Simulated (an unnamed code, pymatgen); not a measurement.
**From a powder pattern to the unit cell**

Radiation: Co Kα1 X-rays, λ = 1.78896 Å. One phase. It contains Mo and S. Its calculated density is 3.33 g/cm³.

Simulated with pymatgen: kinematic powder X-ray diffraction, neutral independent atoms without anomalous dispersion, Lorentz-polarisation factor of an unpolarised beam without monochromator; no thermal factor. Listed are the 25 strongest lines between 0° and 50°, the first 23.

| 2θ (°) | I |
| --- | --- |
| 9.911 | 100.0 |
| 19.896 | 4.9 |
| 30.057 | 1.5 |
| 30.407 | 1.4 |
| 30.501 | 1.1 |
| 31.402 | 0.6 |
| 32.040 | 1.1 |
| 33.547 | 1.0 |
| 35.738 | 0.1 |
| 36.872 | 1.2 |
| 37.156 | 3.2 |
| 37.354 | 3.3 |
| 39.233 | 1.4 |
| 39.608 | 1.1 |
| 39.714 | 1.6 |
| 40.274 | 0.9 |
| 42.268 | 1.8 |
| 43.743 | 1.9 |
| 44.630 | 0.9 |
| 46.696 | 2.0 |
| 47.152 | 2.4 |
| 48.620 | 2.8 |
| 48.906 | 2.5 |

**Task.** Index the lines, give the cell and say what the absences tell of the space group.

A cell with triclinic axes accounts for every line: 1/d² = h²a*² + k²b*² + l²c*² + 2kl b*c* cos α* + 2hl a*c* cos β* + 2hk a*b* cos γ*. Least squares over the listed lines gives a*² = 0.084035, b*² = 0.085959, c*² = 0.009325, 2b*c* cos α* = -0.008806, 2a*c* cos β* = -0.001829 and 2a*b* cos γ* = -0.041822 Å⁻².

```
2θ (°)  1/d² obs     hkl  1/d² calc
 9.911   0.00933     001    0.00933
19.896   0.03730     002    0.03730
30.057   0.08404     100    0.08404
30.407   0.08596     010    0.08596
30.501   0.08648     011    0.08648
31.402   0.09153     101    0.09153
32.040   0.09519  1 0 -1    0.09519
33.547   0.10409  0 1 -1    0.10409
35.738   0.11768     102    0.11768
36.872   0.12500  1 0 -2    0.12500
37.156   0.12686     111    0.12686
37.354   0.12817     110    0.12817
39.233   0.14087  0 1 -2    0.14087
39.608   0.14347     013    0.14347
39.714   0.14421     112    0.14420
40.274   0.14813  1 1 -1    0.14813
42.268   0.16248     103    0.16248
43.743   0.17345  1 0 -3    0.17345
44.630   0.18019     113    0.18019
46.696   0.19631  0 1 -3    0.19631
47.152   0.19994     014    0.19994
48.620   0.21182  1 -1 0    0.21182
48.906   0.21416  -1 1 1    0.21417
```

Cell: a = 3.5688 Å, b = 3.5702 Å, c = 10.5118 Å, α = 80.28°, β = 85.75°, γ = 75.27°; volume 127.6 Å³. Any other cell of this lattice indexes as well.

In the true structure no condition holds for general hkl: the lattice is primitive. The space group sets no further condition on zones or rows. Absences alone leave P1 and P-1; intensities must choose among them.

The cell's mass is ρV/1.6605 = 256 u, which 2 × MoS (128.00 u each) matches.

The structure behind the pattern is MoS in P-1 (no. 2):

| site | atom | x | y | z |
| --- | --- | --- | --- | --- |
| 2i | Mo | 0.6920 | 0.6694 | 0.5602 |
| 2i | S | 0.6915 | 0.7552 | 0.3301 |

A made-up structure: cell and coordinates come from a PBE relaxation of a made-up starting structure.

Measured cost of the runs behind these results (MoS), all on 4 threads of Arm Neoverse V1, shared host:

| program | run | level | atoms | k-mesh | cutoff | wall time |
| --- | --- | --- | --- | --- | --- | --- |
| pymatgen | X-ray powder pattern | – | – | – | – | 1.4 s |
| unnamed code | cell relaxation | PBE | 4 | 7×7×3 | 420 eV | 1.9 min |

[Logs are printed without paths, hosts, clocks, repeated set-up lines and the standing remarks that a program may print on its own settings, such as how far it seeks lower states.]

[A formula made up here can match a known compound.]
